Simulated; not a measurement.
# LaYO2F2 (built on the sites of a database entry of LaOF), mode at q = (-0.5, -0.5, 0) of 95.8i cm⁻¹, pattern of space group no. 100: energy from the parent against largest atomic shift, fitted and tested on a withheld row

System: LaYO2F2 (built on the sites of a database entry of LaOF), mode at q = (-0.5, -0.5, 0) of 95.8i cm⁻¹, pattern of space group no. 100, 2 Y, 2 La, 4 O and 4 F in the cell. Cell as run: a = 5.585, b = 5.585, c = 5.669 Å, angles 90.0, 90.0, 90.0°, 12 atoms. From the study “LaYO2F2 (built on the sites of a database entry of LaOF): following an unstable mode”.

Method: DFT PBE+D3(BJ), scalar-relativistic, plane waves, PAW. Settings shared by all rows: cutoff 420 eV. Each path keeps the symmetry of its pattern, so a lower phase may lie along a pattern not tried. The q mesh stands for a supercell only 7.9 Å across, so branches between the solved wavevectors are rough. Spin-orbit coupling is left out, which can matter for the heavy elements here. The starting cell was built on a prototype and not taken from a measurement, so the phase need not exist.

The table, with one value held back:

```tsv
largest atomic shift (Å)	energy from the parent (meV/atom)
0	0.000
0.04	-0.175
0.08	?
0.14	-1.902
0.22	-3.748
0.32	-4.229
0.45	4.775
```

**Question.** What energy from the parent should the row at largest atomic shift = 0.08 Å hold? Fit a suitable law to the other rows.

**Law.** Measured from the parent, where it is zero, the energy is expanded in even powers of the amplitude, as for a mode whose two signs are alike. In symbols, E = c2 u² + c4 u⁴ + c6 u⁶, with energy from the parent in meV/atom.

**Fit.** Least squares on 5 rows gives c2 = -110.509, c4 = 689.908 and c6 = -136.981.

```tsv
largest atomic shift (Å)	computed	fit	computed − fit
0.04	-0.175	-0.1750	0.0000
0.14	-1.902	-1.9020	0.0000
0.22	-3.748	-3.7480	0.0000
0.32	-4.229	-4.2290	0.0000
0.45	4.775	4.7750	0.0000
```

The quadratic term is negative, so the parent is unstable along this mode; the fit's minimum lies at u = 0.287 Å, 4.5 meV/atom down.

**Prediction.** At largest atomic shift = 0.08 Å the law predicts -0.6790 meV/atom. The computed value is -0.680 meV/atom, 0.0010 below the prediction. The row lies between fitted rows, so this is an interpolation.

Measured cost of this study's runs, whether or not they are used above (PBE+D3(BJ), LaYO2F2, cutoff 420 eV), all on 8 threads of Arm Neoverse V2, shared host:

| run | atoms | k-mesh | q-mesh | runs | wall time |
| --- | --- | --- | --- | --- | --- |
| SCF | 6 | 4×4×4 | – | 1 | 1.2 s |
| cell relaxation | 6 | 6×6×4 | – | 3 | 5 to 9.6 s each |
| DFPT phonons | 6 | 6×6×4 | – | 1 | 43 s |
| DFPT phonons | 6 | 6×6×4 | 2×2×2 | 1 | 2.2 min |
| SCF | 12 | 4×4×4 | – | 7 | 2 to 2.4 s each |

[Logs are printed without paths, hosts, clocks, repeated set-up lines and the standing remarks that a program may print on its own settings, such as how far it seeks lower states.]

[Hosts, paths, dates, database ids (printed as entryN), source tags and the programs' standing remarks are cut or masked in the printed files.]
